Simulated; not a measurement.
**Ba2Sn (model cell, started as cuprite): following an unstable mode**

Which phase does Ba2Sn (model cell, started as cuprite) fall into along its unstable mode, and how much energy does it gain?

Program: an electronic-structure code. Level of theory: DFT PBEsol, scalar-relativistic, plane waves, PAW. Results are calculated unless marked as measured.

The structure was built from a prototype and need not be the compound's stable phase.

### Step 1. The starting structure

Symmetry: Pn-3m, No. 224, cubic system. The conventional cell has a = 7.479 Å, b = 7.479 Å, c = 7.479 Å, α = 90.00°, β = 90.00°, γ = 90.00°. Nearest to Sn lie 4 Ba at 3.24 Å. Nearest to Ba lie 2 Sn at 3.24 Å. Farther neighbours are not listed.

### Step 2. Phonons on a q mesh

The cell comes from relaxations at this level that are not shown. The mesh has a single point along some directions, so zone-edge points there are not solved. Linear response on a 1×1×1 q mesh gives force constants as far as a supercell of that size would.

input.yaml

```yaml
crystal:
  lattice:
    - [7.4793971907, 0.0, 0.0]
    - [0.0, 7.4793971907, 0.0]
    - [0.0, 0.0, 7.4793971907]
  atoms:
    - { symbol: Sn, position: [0.0, 0.0, 0.0] }
    - { symbol: Sn, position: [0.5, 0.5, 0.5] }
    - { symbol: Ba, position: [0.25, 0.25, 0.25] }
    - { symbol: Ba, position: [0.75, 0.75, 0.25] }
    - { symbol: Ba, position: [0.75, 0.25, 0.75] }
    - { symbol: Ba, position: [0.25, 0.75, 0.75] }
kpoints:
  mp_grid: { grid: [4, 4, 4] }
hamiltonian:
  xc: pbesol
scf:
  occupations: { method: methfessel_paxton, width: 0.15 }
output:
  eigenvalues: true
phonons:
  method: dfpt
  qmesh: [1, 1, 1]
  temperatures: { t_max: 1000, t_step: 50 }
  qpath:
    path:
      - [[0.0, 0.0, 0.0], [0.0, 0.5, 0.0], [0.5, 0.5, 0.0], [0.0, 0.0, 0.0], [0.5, 0.5, 0.5], [0.0, 0.5, 0.0]]
      - [[0.5, 0.5, 0.5], [0.5, 0.5, 0.0]]
    npoints: 10
```

Launch:

```console
$ dft run input.yaml --threads 8 --pin off --max-ram 14336MiB --backend cpu --events-out ev --progress --plain --runs-dir out
```

Numbers of over 12 decimals in the logs are rounded to 6 here.

The log of the run:

```text
Engine: dft, aarch64-unknown-linux-gnu
Pseudopotentials: kind: paw
Pseudopotential: Sn, paw, valence charge 14, recommended cutoff 420 eV (normal), Sn.paw
Pseudopotential: Ba, paw, valence charge 10, recommended cutoff 420 eV (normal), Ba.paw
Functional definition: PBEsol
  exchange = pbesol_x
  correlation = pbesol_c
Crystal: 6 atoms, lattice volume = 418.408 Å³
Basis set: ecut = 420 eV, 8217 PW (Γ), exchange–correlation on 100×100×100 points (8 copies of the dense FFT grid, shifted against one another)
Bands: 41, of which v1, the nominal top of the filled ones, is band 34 counted from 1 (33 counted from 0)
Symmetry: 48 space group operations
k-points: 24 of 64 (irreducible under 2 space group operations, time reversal used)
Non-local potential: Sn, projectors of the file, l = 0: 2, l = 1: 2, l = 2: 2, l = 3: 2
Non-local potential: Ba, projectors of the file, l = 0: 3, l = 1: 2, l = 2: 2, l = 3: 2
PAW form: soft (Blöchl's): semilocal exchange-correlation on the pseudo side does not see the compensation charge
PAW frozen core: Sn, regenerated for the run's functional, and the local potential with it (the file was generated under x = pbe(κ = 0.804, μ = 0.219515), c = pbe(β = 0.066725))
PAW frozen core: Ba, regenerated for the run's functional, and the local potential with it (the file was generated under x = pbe(κ = 0.804, μ = 0.219515), c = pbe(β = 0.066725))
PAW one-centre angular grid: Sn, 590 points (default); XC on 64 Gauss nodes
PAW one-centre angular grid: Ba, 194 points (default); XC on 64 Gauss nodes
Initial density: superposition of atomic densities (neutral atoms: chi_scale 0, normalization atom), corrected by the library's trained network
Initial wavefunctions: pseudopotential atomic-orbital guess
Functional: x = pbesol(κ = 0.804, μ = 0.123457), c = pbesol(β = 0.046)
SCF iter   1: F=—  HF=-35349.225434 eV  |F-HF|=—  |Δ(HF+E_count)|=         —  Δρ=2.00e-3  dr2=2.94e-2  ethr=1.77e-3  ⟨swp⟩=11.1  Hψ=5065  notcnv=0
preconditioner: auto → Kerker (q_TF=auto, 2.015 Å⁻¹)  [metal: Δε(μ)=0.102 eV  Ē_g=3.007 eV  σ=0.150 eV  W_gap=0.47  n_scr=56 (ndim 8)  ℏωp=7.3 eV  f_vac=0.000  D(μ)=8.02/eV (n_scr^D=32)]
SCF iter   2: F=—  HF=-35349.220416 eV  |F-HF|=—  |Δ(HF+E_count)|=   5.02e-3  S|Δr|=    0.00e0  Δρ=1.22e-3  dr2=1.19e-2  ethr=4.33e-5  ⟨swp⟩=2.3  Hψ=1731  notcnv=0
SCF iter   3: F=—  HF=-35349.220051 eV  |F-HF|=—  |Δ(HF+E_count)|=   3.65e-4  S|Δr|=    0.00e0  Δρ=4.55e-4  dr2=2.54e-3  ethr=1.75e-5  ⟨swp⟩=2.5  Hψ=1706  notcnv=0
SCF iter   4: F=—  HF=-35349.220390 eV  |F-HF|=—  |Δ(HF+E_count)|=   3.39e-4  S|Δr|=    0.00e0  Δρ=3.50e-4  dr2=5.85e-4  ethr=3.74e-6  ⟨swp⟩=2.0  Hψ=1706  notcnv=0
SCF iter   5: F=—  HF=-35349.220257 eV  |F-HF|=—  |Δ(HF+E_count)|=   1.32e-4  S|Δr|=    0.00e0  Δρ=7.94e-5  dr2=4.95e-5  ethr=8.61e-7  ⟨swp⟩=2.0  Hψ=1707  notcnv=0
SCF iter   6: F=—  HF=-35349.220268 eV  |F-HF|=—  |Δ(HF+E_count)|=   1.01e-5  S|Δr|=    0.00e0  Δρ=2.40e-5  dr2=4.72e-6  ethr=7.28e-8  ⟨swp⟩=2.1  Hψ=1170  notcnv=0
SCF iter   7: F=—  HF=-35349.219983 eV  |F-HF|=—  |Δ(HF+E_count)|=   2.85e-4  S|Δr|=    0.00e0  Δρ=7.99e-6  dr2=5.25e-7  ethr=6.94e-9  ⟨swp⟩=2.1  Hψ=1718  notcnv=0
SCF iter   8: F=—  HF=-35349.219983 eV  |F-HF|=—  |Δ(HF+E_count)|=   3.13e-8  S|Δr|=    0.00e0  Δρ=2.15e-6  dr2=4.94e-8  ethr=7.73e-10  ⟨swp⟩=3.0  Hψ=1841  notcnv=0
SCF iter   9: F=—  HF=-35349.219983 eV  |F-HF|=—  |Δ(HF+E_count)|=  1.46e-10  S|Δr|=    0.00e0  Δρ=6.06e-7  dr2=3.16e-9  ethr=7.27e-11  ⟨swp⟩=2.0  Hψ=1133  notcnv=0
SCF iter  10: F=—  HF=-35349.219983 eV  |F-HF|=—  |Δ(HF+E_count)|=  3.35e-10  S|Δr|=    0.00e0  Δρ=1.29e-7  dr2=9.54e-11  ethr=4.65e-12  ⟨swp⟩=3.0  Hψ=1908  notcnv=0
SCF iter  11: F=-35349.219983 eV  HF=-35349.219983 eV  |F-HF|=1.46e-11  |Δ(HF+E_count)|=  7.28e-11  S|Δr|=    0.00e0  Δρ=3.30e-8  dr2=7.02e-12  ethr=1.00e-12  ⟨swp⟩=8.8  Hψ=6336  notcnv=0
SCF 1 converged in 11 iterations: F = -35349.219983 eV  dr2 = 7.02e-12
  greatest PAW one-centre occupation: 0.990 electrons in one spin orbital (limit 2), on the Sn atom at site 1 (counted from 0), in its partial waves of l = 2
phonons: the bands overlap, so this run is a metal and interpolates without the dipole-dipole term. If the crystal is really an insulator or semiconductor, its LO-TO splitting is missing
DFPT response loops at Γ: preconditioner auto → Kerker (q_TF=auto, 2.015 Å⁻¹) (partly filled bands, converged f_vac=0.000); β = 1.00, the filter's whole step (`scf.mixing.beta` (0.50) is not read by the response loops under this deck's `scf.mixing.preconditioner`; to damp them name `kerker` or `kerker_dos`, under which they read `scf.mixing.beta`, and type it under 1.00, their step now; both keys bind the ground state too); Broyden in place of MSR1
SCF converged after 11 iterations
Stability not checked: this state was not tested for a lower state beside it, because cold or Methfessel-Paxton smearing, or corrected tetrahedra, fill the levels in a way that the test cannot read (fill_not_monotonic; see scf.lower_state_search)
Free energy (F): -35349.219983 eV
Harris-Foulkes:  -35349.219983 eV  (|F-HF|=1.46e-11)
Internal energy: -35349.225952 eV  (E = F + TS)
E sigma→0 (E₀):  -35349.221475 eV
Entropy (-TS):   0.005969 eV (0.995 meV/atom)
Fermi energy:    3.969323 eV
--- Per-component energies (eV) ---
  E_band       = -743.450468
  E_kinetic    = 1043.008638
  E_local      = -5392.868686  (includes V_loc(G=0)·N_el)
  E_nonlocal   = 171.662720
  E_hartree    = 2509.134702
  E_xc         = -1419.198370
  E_vxc        = -727.174659  (∫ρ·V_xc dr)
  E_paw        = -28691.194352  (= ΣΔE_a)
  E_vpaw       = -856.347919  (= ΣTr[D̂ρ^β])
  E_aug_tail   = -0.000009  (compensation charges beyond the density's cutoff)
  E_ewald      = -3570.946006
  E_core_change = 1.175412  (= ΣΔE_core)
  E_smearing   = 0.005969  (= −TS)
  E_closure    = 0.000000  (closes the sum)
  Σ components = -35349.219983   (vs F -35349.219983, Δ=0.00e0)
--- Band table (eV; the first three rows and the last of 24) ---
  k-point 0: bands = [... 30 lower, 2.5195, 2.8485, 4.4518, 4.4518, 4.5432, 4.5432, 4.5432, 4.8861, ... 3 higher]
  k-point 1: bands = [... 30 lower, 2.7030, 2.9212, 3.9826, 3.9826, 4.1055, 4.5242, 4.5889, 5.0045, ... 3 higher]
  k-point 2: bands = [... 30 lower, 3.0985, 3.0985, 3.3887, 3.3887, 4.1156, 4.1156, 4.7304, 4.7304, ... 3 higher]
  k-point 23: bands = [... 30 lower, 2.5799, 3.6498, 3.6498, 3.6498, 4.2552, 4.2552, 4.2552, 5.4051, ... 3 higher]
--- Phonons (Γ-DFPT): 2 representative perturbations + reference, on 24 of 64 k-points (Σ response iterations 6) ---
  k mesh reduced under 2 symmetry operations, with k and −k counted as one. Each operation leaves every solved perturbation unchanged. A smaller set is not used because it would not reduce the number of displacements times k-points to solve
  ASR residual: 6.784e-5 → 0.000e0 eV/Å²; symmetrization residual: 2.307e-5 eV/Å²
  ASR residual per site (eV/Å²): 6.78e-5 6.78e-5 5.14e-5 5.14e-5 5.14e-5 5.14e-5
  Γ frequencies (cm⁻¹): -56.69 -56.69 -56.69 0.00 0.00 0.00 18.42 18.42 18.42 22.04 22.04 89.56 89.56 89.56 105.86 137.74 137.74 137.74
--- Phonons (arbitrary-q DFPT): 1 irreducible q on the 1×1×1 mesh ---
  q = [0.0000, 0.0000, 0.0000] (star 1, of the zone-centre solve; hermiticity 1.45e-5, symmetrization 7.66e-7): -56.69 -56.69 -56.69 -0.00 -0.00 0.00 18.42 18.42 18.42 22.04 22.04 89.56 89.56 89.56 105.86 137.74 137.74 137.74
  sum rule: each row above includes the acoustic sum rule's correction from the zone centre's row sums; it moved no ω² by more than (0.44 cm⁻¹)²
  mesh force constants: q→R imaginary residual 0.00e0; ASR residual 6.784e-5 → 0.000e0 eV/Å²; symmetrization residual 3.997e-15 eV/Å²
  interpolated dispersion: 62 rows × 18 modes
  density of states and harmonic sums: on the 9×9×9 q-mesh, interpolated from the force constants of a 1×1×1 supercell (no non-analytic term)
  largest difference from the sums on the solved wave vectors: F 2.57e-1 eV, S 3.42e-4 and C_V 8.56e-5 eV/K
  zero-point energy: 0.052897 eV/cell   skipped modes (ω ≤ 0): 235, of them read as no rigid motion or as one in doubt: 232 (6.989e0 modes/cell left out, lowest -56.69 cm⁻¹)   left out of the sums: 3.89e-1 of the cell's modes: C_V's classical limit lies that fraction below 3 k_B per atom; for a crystal, a wire or a layer, F and S can be off by more, and a phonons.interpolated_qmesh denser along its periods is the remedy for the sampling
```

It took 67 s on 8 threads of Arm Neoverse N1, shared host; peak memory 2.5 GiB.

This step gave:

* volume per atom: 69.73 Å³
* gap on the k-mesh: 0 eV
* sum-rule residual before enforcement: 6.78e-5 eV/Å²
* point group: m-3m
* highest optical mode at the zone centre (no LO-TO term): 137.7 cm⁻¹
* lowest optical zone-centre mode: -56.69 cm⁻¹
* lowest mode on the q mesh (acoustic modes at Γ apart): -56.69 cm⁻¹
* highest frequency at a solved wavevector (no LO-TO term at Γ): 137.7 cm⁻¹

Frequencies (cm⁻¹) solved at each irreducible wavevector; negative means imaginary. Frequencies by wavevector, by row:

```csv
q in reciprocal lattice units,star,mode 1,mode 2,mode 3,mode 4,mode 16,mode 17,mode 18
0 0 0,1,-56.7,-56.7,-56.7,0,137.7,137.7,137.7
```

Symmetry leaves 1 wavevectors to solve. The lowest mode among them, the acoustic zeros apart, lies at Γ and is imaginary, 56.7i cm⁻¹, so the energy falls along it.

### Step 3. The mode frozen in, largest atomic shift 0 Å

The mode followed lies at Γ with frequency 56.7i cm⁻¹ and is 3-fold degenerate, the softest among the wavevectors solved. At small amplitude the distorted cell has space group no. 102 by a symmetry search on the positions. The undistorted cell that holds it gives the zero of energy on the same k mesh.

input.yaml, the sections that differ from step 2:

```yaml
output:
  forces: true
  stress: true
  eigenvalues: true
# crystal, kpoints, hamiltonian, scf: as in step 2
# phonons: removed
```

The log of the run:

```text
[...]
Crystal: 6 atoms, lattice volume = 418.408 Å³
Basis set: ecut = 420 eV, 8217 PW (Γ), exchange–correlation on 100×100×100 points (8 copies of the dense FFT grid, shifted against one another)
Bands: 41, of which v1, the nominal top of the filled ones, is band 34 counted from 1 (33 counted from 0)
Symmetry: 48 space group operations
[...]
k-points: 10 of 64
[...]
k-point 0: bands = [... 30 lower, 2.5195, 2.8485, 4.4518, 4.4518, 4.5432, 4.5432, 4.5432, 4.8861, ... 3 higher]
  k-point 1: bands = [... 30 lower, 2.7030, 2.9212, 3.9826, 3.9826, 4.1055, 4.5242, 4.5889, 5.0045, ... 3 higher]
  k-point 2: bands = [... 30 lower, 3.0985, 3.0985, 3.3887, 3.3887, 4.1157, 4.1157, 4.7304, 4.7304, ... 3 higher]
  k-point 9: bands = [... 30 lower, 2.5799, 3.6498, 3.6498, 3.6498, 4.2552, 4.2552, 4.2552, 5.4052, ... 3 higher]
[key lines of the parts left out:]
SCF converged after 8 iterations
Free energy (F): -35349.219983 eV
Fermi energy:    3.969327 eV
P = ⅓ Tr σ = 0.0001 GPa (0.001 kbar)
```

Elapsed: 7.3 s, on 8 threads; peak memory 1.2 GiB; 27 s of CPU time.

Numbers from this step:

* pressure: 1.18e-4 GPa
* energy from the undistorted cell: 0 meV/atom

The run ends at a pressure of 0.00 GPa.

### Step 4. The mode frozen in, largest atomic shift 0.6 Å

The atoms are moved along the unstable eigenvector, the largest shift by 0.6 Å, with the cell fixed.

input.yaml, the sections that differ from step 3:

```yaml
crystal:
  lattice:
    - [7.4793971907, 0.0, 0.0]
    - [0.0, 7.4793971907, 0.0]
    - [0.0, 0.0, 7.4793971907]
  atoms:
    - { symbol: Sn, position: [0.0802203687, 0.0, 0.0] }
    - { symbol: Sn, position: [0.5802203687, 0.5, 0.5] }
    - { symbol: Ba, position: [0.2153274303, 0.2983772893, 0.2983772893] }
    - { symbol: Ba, position: [0.7153274303, 0.7983772893, 0.2016227107] }
    - { symbol: Ba, position: [0.7153274303, 0.2016227107, 0.7983772893] }
    - { symbol: Ba, position: [0.2153274303, 0.7016227107, 0.7016227107] }
# kpoints, hamiltonian, scf, output: as in step 3
```

The log of the run:

```text
[...]
Crystal: 6 atoms, lattice volume = 418.408 Å³
Basis set: ecut = 420 eV, 8217 PW (Γ), exchange–correlation on 100×100×100 points (8 copies of the dense FFT grid, shifted against one another)
Bands: 41, of which v1, the nominal top of the filled ones, is band 34 counted from 1 (33 counted from 0)
Symmetry: 8 space group operations
[...]
k-point 0: bands = [... 30 lower, 2.8760, 2.9654, 3.6270, 3.9036, 3.9036, 4.6638, 4.7186, 4.9713, ... 3 higher]
  k-point 1: bands = [... 30 lower, 3.0178, 3.1535, 3.2673, 3.7766, 4.2226, 4.7188, 4.7790, 4.8628, ... 3 higher]
  k-point 2: bands = [... 30 lower, 3.1061, 3.1061, 3.4682, 3.4682, 4.5487, 4.5487, 4.7492, 4.7492, ... 3 higher]
  k-point 17: bands = [... 30 lower, 2.8642, 3.1827, 3.4862, 3.4862, 4.5071, 4.5071, 4.5982, 5.0960, ... 3 higher]
[key lines of the parts left out:]
SCF converged after 8 iterations
Free energy (F): -35350.019276 eV
Fermi energy:    3.933336 eV
P = ⅓ Tr σ = -1.4293 GPa (-14.293 kbar)
```

Wall time 10 s (8 threads); peak memory 1.1 GiB.

Numbers from this step:

* pressure: -1.429 GPa
* energy from the undistorted cell: -133.5 meV/atom

The energy, extrapolated to zero smearing, is -133.52 meV/atom against the undistorted cell.

The run ends at a pressure of -1.43 GPa, with forces up to 0.24 eV/Å.

### Step 5. Energy along the mode, all amplitudes (two of the runs are shown above)

An imaginary frequency means negative curvature, so the energy should fall and then rise again as anharmonic terms take over.

This step gave:

* depth at the lowest point sampled: 133.5 meV/atom
* largest atomic shift at that point: 0.6 Å

Energy from the parent against largest atomic shift:

```csv
largest atomic shift (Å),energy from the parent (meV/atom)
0.000,0
0.040,-1.18
0.080,-4.70
0.140,-13.8
0.220,-30.8
0.320,-57.4
0.450,-95.0
0.600,-134
```

Displacement at unit largest shift by atom:

```csv
atom,x (Å),y (Å),z (Å),size
Sn1,1.00,0.00,0.00,1.00
Sn2,1.00,0.00,0.00,1.00
Ba3,-0.43,0.60,0.60,0.96
Ba4,-0.43,0.60,-0.60,0.96
Ba5,-0.43,-0.60,0.60,0.96
Ba6,-0.43,-0.60,-0.60,0.96
```

The lowest of the steps tried is the last one, at 0.6 Å, 134 meV/atom below the parent; the bottom of the well need not coincide with a step.

(Part 1 of 2 ends here.)

[Logs are printed without paths, hosts, clocks, repeated set-up lines and the standing remarks that a program may print on its own settings, such as how far it seeks lower states.]

[Hosts, paths, dates, database ids (printed as entryN), source tags and the programs' standing remarks are cut or masked in the printed files.]
